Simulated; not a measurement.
## Te on Rh(100), ontop start, 2x2 cell: work function, bands and core levels

What would XPS and UPS show for Te on Rh(100), ontop start, 2x2 cell? Spin–orbit coupling is left out of the bands throughout.

Calculated with an electronic-structure code; DFT, PBE, plane-wave PAW, scalar-relativistic; PAW set soft_1.

Most raw output is cut from this account.

## Step 1: The starting structure

The cell holds 5 atoms: 5 Rh. Its edges and angles: a = 2.708 Å, b = 2.708 Å, c = 22.660 Å, α = 90.0°, β = 90.0°, γ = 90.0°. It derives from Rh. Vacuum lies along c.

## Step 2: The clean face

The clean face is the reference for what the added atoms change.

input.yaml reads:

```yaml
crystal:
  lattice:
    - [2.7082189719, 0.0, 0.0]
    - [0.0, 2.7082189719, 0.0]
    - [0.0, 0.0, 22.66]
  atoms:
    - { symbol: Rh, position: [0.0, 0.0, 0.6690203] }
    - { symbol: Rh, position: [0.5, 0.5, 0.58451015] }
    - { symbol: Rh, position: [0.0, 0.0, 0.5] }
    - { symbol: Rh, position: [0.5, 0.5, 0.41548985] }
    - { symbol: Rh, position: [0.0, 0.0, 0.3309797] }
kpoints:
  mp_grid: { grid: [14, 14, 1] }
scf:
  occupations: { method: fermi_dirac, width: 0.05 }
  n_extra_bands: 12
hamiltonian:
  xc: pbe
  pseudopotentials: { kind: paw, paw: { folder: soft_1 } }
output:
  forces: true
  write_potential: true
  volumetric_format: []
  dos:
    projected: true
    de: 0.05
    e_range: [-30, 12]
    method: { smearing: { sigma: 0.1, scheme: gaussian } }
efield:
  axis: 3
  dipole_correction: true
relax:
  f_tol: 0.03
  max_steps: 50
  constraints: [{ sites: [2, 3, 4] }]
```

The run is started by

```console
$ dft run input.yaml --threads 8 --pin off --max-ram 23552MiB --backend cpu --events-out ev --progress --plain --runs-dir out
```

Wall time 14 s (8 threads of Arm Neoverse V2, shared host); peak memory 0.87 GiB.

Relaxation path:

```csv
step,energy less that of the first step (eV),largest force component (eV/Å)
1,0.0000,0.6106
2,-0.0194,0.3685
3,-0.0276,0.0223
4,-0.0276,0.0226
```

Forces are held to the 8 operations that the run works with; a distortion that breaks them can't arise in this run.

The atoms that moved most (Å):

```csv
atom,dx,dy,dz,length
Rh1,0.000,0.000,-0.068,0.068
Rh2,0.000,0.000,0.021,0.021
```

The relaxed structure:

```cif
data_structure
_symmetry_space_group_name_H-M 'P 1'
_symmetry_Int_Tables_number 1
_cell_length_a 2.7082
_cell_length_b 2.7082
_cell_length_c 22.6600
_cell_angle_alpha 90.000
_cell_angle_beta 90.000
_cell_angle_gamma 90.000
_cell_volume 166.20
loop_
_atom_site_label
_atom_site_type_symbol
_atom_site_fract_x
_atom_site_fract_y
_atom_site_fract_z
_atom_site_occupancy
Rh1 Rh 0.00000 0.00000 0.66601 1
Rh2 Rh 0.50000 0.50000 0.58543 1
Rh3 Rh 0.00000 0.00000 0.50000 1
Rh4 Rh 0.50000 0.50000 0.41549 1
Rh5 Rh 0.00000 0.00000 0.33098 1
```

Numbers from this step:

| Item | Value |
| --- | --- |
| free energy | -32012.4802 eV |
| energy at zero smearing | -32012.4440 eV |
| smearing term TS | 0.07243 eV |
| Fermi energy | 6.292 eV |
| symmetry operations | 8 |
| zero of energy | Fermi level |
| share of occupied states in no projected shell | 0.0111 of the occupied states in the window |
| DOS at the Fermi level | 8.877 states/eV/cell |
| work function, upper face | 5.103 eV |
| work function, lower face | 5.08 eV |

The DOS has structure finer than the step of the table below, so its rows give means over 0.5 eV, whole bins alone (the curve runs from -9.07 to 7.72 eV). Peaks (eV: height): total -4.58: 10.3, -2.58: 12.0, -0.97: 10.0, 0.42: 10.1; Rh 4d -2.58: 11.3, -1.88: 9.20, -0.97: 9.47, 0.42: 9.68; Rh 5s -5.47: 1.51, -5.08: 1.36, -4.67: 1.40, 3.83: 1.05; Rh 5p* 5.72: 2.05, 6.33: 1.83, 7.12: 2.46, 7.62: 1.98.

* holds the states left over by the projection beside any projected weight of its own. DOS against E, zero at the Fermi level; means over each step; values in states/eV/cell:

```
E (eV)   total    Rh 4d   Rh 5s   Rh 5p*
  -8.0       0        0       0        0
  -7.5  0.0559   3.1e-4  0.0551   5.0e-4
  -7.0   0.277  0.00427   0.269  0.00378
  -6.5   0.329   0.0187   0.304  0.00670
  -6.0    1.02    0.388   0.612   0.0175
  -5.5    4.85     3.73    1.07   0.0411
  -5.0    7.22     6.10    1.06   0.0707
  -4.5    8.26     7.28   0.868    0.108
  -4.0    6.51     5.99   0.415    0.109
  -3.5    6.77     6.31   0.341    0.121
  -3.0    7.64     7.22   0.305    0.119
  -2.5    9.48     8.85   0.461    0.164
  -2.0    8.77     8.22   0.384    0.157
  -1.5    7.65     7.17   0.341    0.138
  -1.0    8.62     8.13   0.367    0.120
  -0.5    8.56     8.03   0.406    0.126
   0.0    8.48     7.98   0.396    0.102
   0.5    9.16     8.61   0.480   0.0686
   1.0    2.60     2.05   0.443    0.105
   1.5    1.46    0.715   0.612    0.136
   2.0    1.54    0.525   0.758    0.261
   2.5    1.14    0.285   0.586    0.267
   3.0    1.73    0.384   0.809    0.534
   3.5    1.21    0.213   0.473    0.521
   4.0    1.62    0.231   0.687    0.703
   4.5    1.29    0.138   0.400    0.751
   5.0    1.66    0.126   0.416     1.12
   5.5    1.79    0.101   0.398     1.29
   6.0    2.34    0.119   0.630     1.60
   6.5    2.27   0.0796   0.504     1.69
   7.0    2.37   0.0715   0.429     1.86
```

The planar mean, electrostatic potential oscillates, so the rows of the table below give means over windows of 1.84 Å about each position, cut where the curve ends. Its maxima inside the range that stand out by 2 % of the span (Å: eV): 8.5: -2.97, 10.3: -3.24, 12.3: -2.94, 14.2: -4.35. Its minima: 7.5: -19.8, 9.3: -20.0, 11.3: -20.1, 13.3: -20.1, 15.2: -19.7.

From the Fermi level. Table of planar mean, electrostatic potential by z; means over each step:

z (Å), planar mean, electrostatic potential (eV) and a bar from the least value:
```
     0.92        5.1 ##############################
     2.76        5.1 ##############################
     4.60        5.0 ##############################
     6.44       -2.3 ##################
     8.28      -11.6 ##
    10.12      -12.0 #
    11.96      -11.8 ##
    13.80      -12.8 
    15.64       -8.7 #######
    17.48        4.9 ##############################
    19.32        5.1 ##############################
    21.16        5.1 ##############################
```

Recipe: projected DOS times atomic cross section and asymmetry factor (unpolarised light, 54.7° from the beam), occupied states only, Fermi edge at 20 K, a Lorentzian width of 0.2 eV growing by 0.05 eV per eV of binding energy, and a resolution of 0.6 eV. Each atom is damped by exp[−depth/(λ cos θ)], θ = 0° from the normal, λ from the universal curve. Curves are cut 10 eV under the photon energy, above any shell that the free atom's threshold puts out of reach, or at the lower edge of the window: 9.1 eV at 21.2 eV, 9.1 eV at 150 eV, 9.1 eV at 1486.7 eV, 9.1 eV at 8047.8 eV and 9.1 eV at 9251.7 eV. Matrix elements of the solid and inelastic losses aren't modelled, nor non-dipole terms, which matter above 3 keV.

How the area divides among the shells (%):

```
shell  21.2 eV  150 eV  1486.7 eV  8047.8 eV  9251.7 eV
Rh 5s      0.0     1.8        1.5       13.6       16.5
Rh 4d     99.9    98.1       98.4       86.0       83.1
```

At the Fermi level the DOS is 8.88 states/eV a cell, and on the broadened curves Rh 4d holds 95 % of the total there.

## Step 3: Relaxation

System of this step: TeRh20. The cell holds 21 atoms: 1 Te and 20 Rh. Cell: a = 5.416 Å, b = 5.416 Å, c = 25.210 Å, α = 90.0°, β = 90.0°, γ = 90.0°. It derives from Rh. How the cell was made: adsorbate; added: Te; site: ontop; coverage 0.25 monolayer; cell: 2x2; on one face. Regions: ad, 1 atom (1 Te); L1, 4 atoms (4 Rh); L2, 4 atoms (4 Rh); L3, 4 atoms (4 Rh); rest, 8 atoms (8 Rh). Vacuum lies along c.

Levels and vacuum steps follow bond lengths, so the atoms are relaxed first. 12 atoms are held to stand for the bulk. A dipole correction cancels the field between unlike faces.

input.yaml reads:

```yaml
crystal:
  lattice:
    - [5.4164379439, 0.0, 0.0]
    - [0.0, 5.4164379439, 0.0]
    - [0.0, 0.0, 25.21]
  atoms:
    - { symbol: Te, position: [0.00111397, 0.0, 0.702499008] }
    - { symbol: Rh, position: [0.0, 0.0, 0.601348671] }
    - { symbol: Rh, position: [0.5, 0.0, 0.601348671] }
    - { symbol: Rh, position: [0.0, 0.5, 0.601348671] }
    - { symbol: Rh, position: [0.5, 0.5, 0.601348671] }
    - { symbol: Rh, position: [0.25, 0.25, 0.525386751] }
    - { symbol: Rh, position: [0.75, 0.25, 0.525386751] }
    - { symbol: Rh, position: [0.25, 0.75, 0.525386751] }
    - { symbol: Rh, position: [0.75, 0.75, 0.525386751] }
    - { symbol: Rh, position: [0.0, 0.0, 0.449424831] }
    - { symbol: Rh, position: [0.5, 0.0, 0.449424831] }
    - { symbol: Rh, position: [0.0, 0.5, 0.449424831] }
    - { symbol: Rh, position: [0.5, 0.5, 0.449424831] }
    - { symbol: Rh, position: [0.25, 0.25, 0.373462912] }
    - { symbol: Rh, position: [0.75, 0.25, 0.373462912] }
    - { symbol: Rh, position: [0.25, 0.75, 0.373462912] }
    - { symbol: Rh, position: [0.75, 0.75, 0.373462912] }
    - { symbol: Rh, position: [0.0, 0.0, 0.297500992] }
    - { symbol: Rh, position: [0.5, 0.0, 0.297500992] }
    - { symbol: Rh, position: [0.0, 0.5, 0.297500992] }
    - { symbol: Rh, position: [0.5, 0.5, 0.297500992] }
kpoints:
  mp_grid: { grid: [6, 6, 1] }
scf:
  occupations: { method: fermi_dirac, width: 0.05 }
  n_extra_bands: 16
hamiltonian:
  xc: pbe
  pseudopotentials: { kind: paw, paw: { folder: soft_1 } }
output:
  forces: true
  write_potential: true
  volumetric_format: []
efield:
  axis: 3
  dipole_correction: true
relax:
  f_tol: 0.03
  max_steps: 45
  constraints: [{ sites: [9, 10, 11, 12, 13, 14, 15, 16, 17, 18, 19, 20] }]
```

Run time: 6.6 min. Hardware: 8 threads; peak memory 5.6 GiB; 49 min of CPU time.

The steps of the relaxation:

```csv
step,energy less that of the first step (eV),largest force component (eV/Å)
1,0.0000,1.6322
2,-0.2420,0.6067
3,-0.2871,0.1647
4,-0.3356,0.3754
5,-0.4571,0.6942
6,-0.6389,0.8911
7,-0.8469,0.7901
8,-1.0099,0.4739
9,-1.1174,0.2332
10,-1.1471,0.0166
11,-1.1471,0.0169
```

Forces are held to the 2 operations that the run works with; a distortion that breaks them can't arise in this run.

The atoms that moved most (Å):

```
atom      dx      dy      dz  length
 Te1   1.337   0.000  -0.514   1.432
 Rh2  -0.056   0.000  -0.047   0.073
 Rh3   0.046   0.000  -0.043   0.063
 Rh5  -0.008   0.000  -0.043   0.043
 Rh4   0.002   0.000  -0.042   0.042
 Rh7  -0.003   0.008   0.027   0.028
 Rh9  -0.003  -0.008   0.027   0.028
 Rh8  -0.002  -0.008   0.009   0.012
```

Numbers from this step:

| Property | Result |
| --- | --- |
| free energy | -135031.8140 eV |
| energy at zero smearing | -135031.6701 eV |
| smearing term TS | 0.2878 eV |
| Fermi energy | 5.883 eV |
| symmetry operations | 2 |
| work function, upper face | 4.620 eV |
| work function, lower face | 5.061 eV |

The relaxation ends 55 meV an atom lower, with a largest force component of 0.017 eV/Å on the free atoms. Between step 2 and this run (21 atoms) the value for the work function, upper face moves from 5.10 eV to 4.62 eV (-9 %).

## Step 4: Layer-resolved bands, DOS and potential

The main run: bands along the zone's path, each state's share in the top and middle regions, the DOS and the planar potential. The cell holds 4 small cells, so the bands are unfolded.

input.yaml reads:

```yaml
crystal:
  lattice:
    - [5.4164379439, 0.0, 0.0]
    - [0.0, 5.4164379439, 0.0]
    - [0.0, 0.0, 25.21]
  atoms:
    - { symbol: Te, position: [0.2479416493, 0.0, 0.6821090517] }
    - { symbol: Rh, position: [-0.0103247422, 0.0, 0.5994746956] }
    - { symbol: Rh, position: [0.5084944404, 0.0, 0.5996503843] }
    - { symbol: Rh, position: [0.000457237, 0.5, 0.5996752949] }
    - { symbol: Rh, position: [0.4985248964, 0.5, 0.5996614204] }
    - { symbol: Rh, position: [0.2495914759, 0.2514958053, 0.5257388927] }
    - { symbol: Rh, position: [0.7494814584, 0.2515261216, 0.5264417673] }
    - { symbol: Rh, position: [0.2495914759, 0.7485041947, 0.5257388927] }
    - { symbol: Rh, position: [0.7494814584, 0.7484738784, 0.5264417673] }
    - { symbol: Rh, position: [0.0, 0.0, 0.449424831] }
    - { symbol: Rh, position: [0.5, 0.0, 0.449424831] }
    - { symbol: Rh, position: [0.0, 0.5, 0.449424831] }
    - { symbol: Rh, position: [0.5, 0.5, 0.449424831] }
    - { symbol: Rh, position: [0.25, 0.25, 0.373462912] }
    - { symbol: Rh, position: [0.75, 0.25, 0.373462912] }
    - { symbol: Rh, position: [0.25, 0.75, 0.373462912] }
    - { symbol: Rh, position: [0.75, 0.75, 0.373462912] }
    - { symbol: Rh, position: [0.0, 0.0, 0.297500992] }
    - { symbol: Rh, position: [0.5, 0.0, 0.297500992] }
    - { symbol: Rh, position: [0.0, 0.5, 0.297500992] }
    - { symbol: Rh, position: [0.5, 0.5, 0.297500992] }
kpoints:
  mp_grid: { grid: [8, 8, 1] }
scf:
  occupations: { method: fermi_dirac, width: 0.05 }
  n_extra_bands: 21
hamiltonian:
  xc: pbe
  pseudopotentials: { kind: paw, paw: { folder: soft_1 } }
output:
  forces: true
  write_potential: true
  volumetric_format: []
  dos:
    projected:
      site_lists:
        adsorbate: [0]
        layer_1: [1, 2, 3, 4]
        layer_2: [5, 6, 7, 8]
        layer_3: [9, 10, 11, 12]
        other_layers: [13, 14, 15, 16, 17, 18, 19, 20]
    de: 0.05
    e_range: [-30, 12]
    method: { smearing: { sigma: 0.15, scheme: gaussian } }
  eigenstates:
    kpoints:
      - [0.0, 0.0, 0.0]
      - [-0.07142857, -0.07142857, 0.0]
      - [-0.14285714, -0.14285714, 0.0]
      - [-0.21428571, -0.21428571, 0.0]
      - [-0.28571429, -0.28571429, 0.0]
      - [-0.35714286, -0.35714286, 0.0]
      # [... 24 more points ...]
      - [0.0, -0.2, 0.0]
      - [0.0, -0.1, 0.0]
    e_range: [-8.0, 4.0]
    unfold:
      supercell_matrix: [[2, 0, 0], [0, 2, 0], [0, 0, 1]]
      layers:
        axis: 3
        edges: [0.138834, 0.430433, 0.430533, 0.568925, 0.569025, 0.840774]
efield:
  axis: 3
  dipole_correction: true
```

Run time: 4.2 min. Hardware: 8 threads; peak memory 8.2 GiB.

Numbers from this step:

```
free energy               : -135031.8408 eV
energy at zero smearing   : -135031.6921 eV
smearing term TS          : 0.2974 eV
Fermi energy              : 5.877 eV
DOS at the Fermi level    : 35.87 states/eV/cell
work function, lower face : 5.074 eV
```

A(k,E), total over k along the path and E. Zero: Fermi level.

Ten even steps from '0' (0.09 eV⁻¹) to '9' (7.71 eV⁻¹), each cell a mean:
```
43101010111011111011111311000000134
66422111112222322221113221111223566
56653322333356765444455443344556765
77876433334677666544565555443445777
44577643346556566444544444443347544
33467774455565655666433343333356433
22225788656776777754453333333463222
33322377766555455565434433444732333
11223235665444544456766555556532211
11112323577644344579987665566521111
11112344556655455667778888754222211
33333564433333333344456787764322233
11123458753222222223344445654442111
22334677864322222222322222244543322
55556565445422222344332222335565555
44455532244444444443333333235765444
55664211213434443333333222332246655
44321000011233333322222222100012344
11000000001012221111000000000000011
00000000000100000110000000000000000
00000000000011111000000000000000000
00000000000000100000000000000000000
```
Columns: k along the path (Å⁻¹) from 0 to 3.96; rows upwards: E (eV) from -7.7 to 1.61.

A(k,E), top over k along the path and E. Zero: Fermi level.

Values in eV⁻¹, 12 rows by 16 columns, each cell a mean:
```
0.97 0.47 0.29 0.26 0.27 0.29 0.37 0.30 0.27 0.26 0.45 0.41 0.43 0.42 0.58 1.00
0.83 0.96 0.64 0.48 0.53 0.89 1.18 1.04 0.79 0.81 0.89 0.80 0.63 0.66 0.85 0.81
0.70 1.07 1.00 0.75 0.97 1.05 1.05 1.11 1.00 0.90 0.95 0.91 0.74 0.68 1.02 0.71
0.60 0.65 1.24 1.18 1.04 1.07 0.97 0.95 0.95 0.98 0.81 0.73 0.69 0.85 0.65 0.59
0.54 0.59 0.73 1.25 0.97 0.80 0.78 0.79 0.97 1.08 0.90 0.86 1.00 1.09 0.63 0.54
0.37 0.44 0.63 0.95 1.17 0.82 0.61 0.72 0.95 1.07 1.01 1.01 1.15 0.78 0.53 0.38
0.60 0.65 0.86 0.93 0.71 0.61 0.60 0.63 0.81 0.87 1.05 1.16 1.00 0.66 0.55 0.60
0.52 0.80 0.93 0.89 0.87 0.52 0.43 0.47 0.52 0.50 0.47 0.41 0.56 0.86 0.78 0.52
0.88 0.68 0.45 0.32 0.47 0.80 0.78 0.82 0.72 0.57 0.45 0.43 0.43 0.52 0.70 0.89
0.35 0.24 0.10 0.09 0.15 0.33 0.44 0.36 0.23 0.20 0.21 0.21 0.14 0.12 0.25 0.35
0.06 0.05 0.03 0.03 0.06 0.10 0.14 0.11 0.09 0.05 0.05 0.05 0.04 0.04 0.05 0.06
0.03 0.02 0.02 0.02 0.02 0.06 0.08 0.07 0.03 0.02 0.02 0.02 0.02 0.02 0.02 0.03
```
Columns: k along the path (Å⁻¹) from 0 to 3.96; rows upwards: E (eV) from -7.7 to 1.61.

A(k,E), middle over k along the path and E. Zero: Fermi level.

Ten even steps from '_' (0.04 eV⁻¹) to '@' (3.20 eV⁻¹), each cell a mean:
```
....____..__________________________________..::....______________....
##++::....................::::::............--..............::::--++##
**####==::::::::::::::::--==++==------============::::--==++++**####**
****##%%++--::::::::::--==========--::----++========--------====******
----==++**++--::::::----======++==------==::----------::::::::====----
----==++++**++----====++++++**++++++++++::::::----::::::::::--++==----
::....::==++##**++==++**************==------::::::----::::::++--::..::
::::::::..::==##**++++================----::----::::------==--::::::::
____..::::....--==++====----==----======++++==------========--::..____
______..::--..::--++**++==------==++##@@@@##++++++======**++::..______
..........::------==++****++++++******%%%%%%@@%%%%##++====::::::......
::::::::::--++------::::::------::--========**##%%##**++--::....::::::
........::--==%%**==--::..........::::::::----====++##++--::::........
......::--++**%%@@++--::::......::..::::::::::::::::::====--::::......
------====**##**++++==::..........::::--::::::....::::--++++====------
----==++##%%++----==++----::::::--====------::::::::::--##@@##++==----
**####%%**::..::::..==++====--========----==--------====----**%%####**
****++::..______..::..::==========--::::------------....____..::++****
......____________..::....::::::....::::________________________......
____________________..::..______..::..________________________________
______________________..::......::..__________________________________
__________________________......______________________________________
```
Columns: k along the path (Å⁻¹) from 0 to 3.96; rows upwards: E (eV) from -7.7 to 1.61.

A(k,E), bottom over k along the path and E. Zero: Fermi level.

Values in eV⁻¹, 12 rows by 16 columns, each cell a mean:
```
1.58 0.79 0.49 0.48 0.52 0.58 0.78 0.65 0.55 0.51 0.87 0.50 0.25 0.33 0.76 1.58
2.04 2.02 1.24 1.01 1.13 1.85 2.46 2.15 1.67 1.80 1.85 1.48 1.31 1.58 2.01 2.03
1.73 2.42 2.29 1.42 1.93 2.08 2.05 2.12 1.86 1.76 1.59 1.66 1.68 1.54 2.19 1.74
1.02 1.18 2.45 2.67 2.10 2.45 2.22 2.30 2.08 1.58 1.37 1.29 1.30 1.84 1.35 1.03
0.74 0.91 0.93 2.01 2.09 1.61 1.75 1.64 2.02 2.39 1.90 1.73 1.86 1.70 0.97 0.74
0.46 0.58 1.11 1.52 2.11 1.84 1.35 1.65 2.32 2.61 2.56 2.47 2.01 1.09 0.62 0.46
0.86 1.05 1.66 2.07 1.36 0.95 0.99 0.99 1.14 1.31 1.68 1.96 2.04 1.45 0.94 0.85
1.45 1.76 2.16 2.23 1.92 1.07 0.72 0.84 1.14 1.14 0.89 0.77 1.26 1.80 1.70 1.45
1.74 1.74 1.34 0.85 1.10 1.47 1.58 1.56 1.30 1.09 1.08 1.08 1.23 1.63 1.80 1.74
1.20 0.78 0.27 0.25 0.51 0.93 1.01 0.98 0.81 0.75 0.69 0.68 0.40 0.30 0.79 1.20
0.18 0.12 0.08 0.07 0.25 0.40 0.46 0.40 0.36 0.13 0.11 0.11 0.08 0.08 0.12 0.18
0.06 0.05 0.04 0.04 0.06 0.26 0.42 0.33 0.10 0.05 0.05 0.05 0.04 0.04 0.05 0.06
```
Columns: k along the path (Å⁻¹) from 0 to 3.96; rows upwards: E (eV) from -7.7 to 1.61.

(Continued in part 2 of 3.)

[Logs are printed without paths, hosts, clocks, repeated set-up lines and the standing remarks that a program may print on its own settings, such as how far it seeks lower states.]

[Hosts, paths, dates, database ids (printed as entryN), source tags and the programs' standing remarks are cut or masked in the printed files.]

[Maps of the electrostatic potential energy from the program leave out the sawtooth potential of an applied field or a dipole correction, so their vacuum need not be flat; work functions include it.]
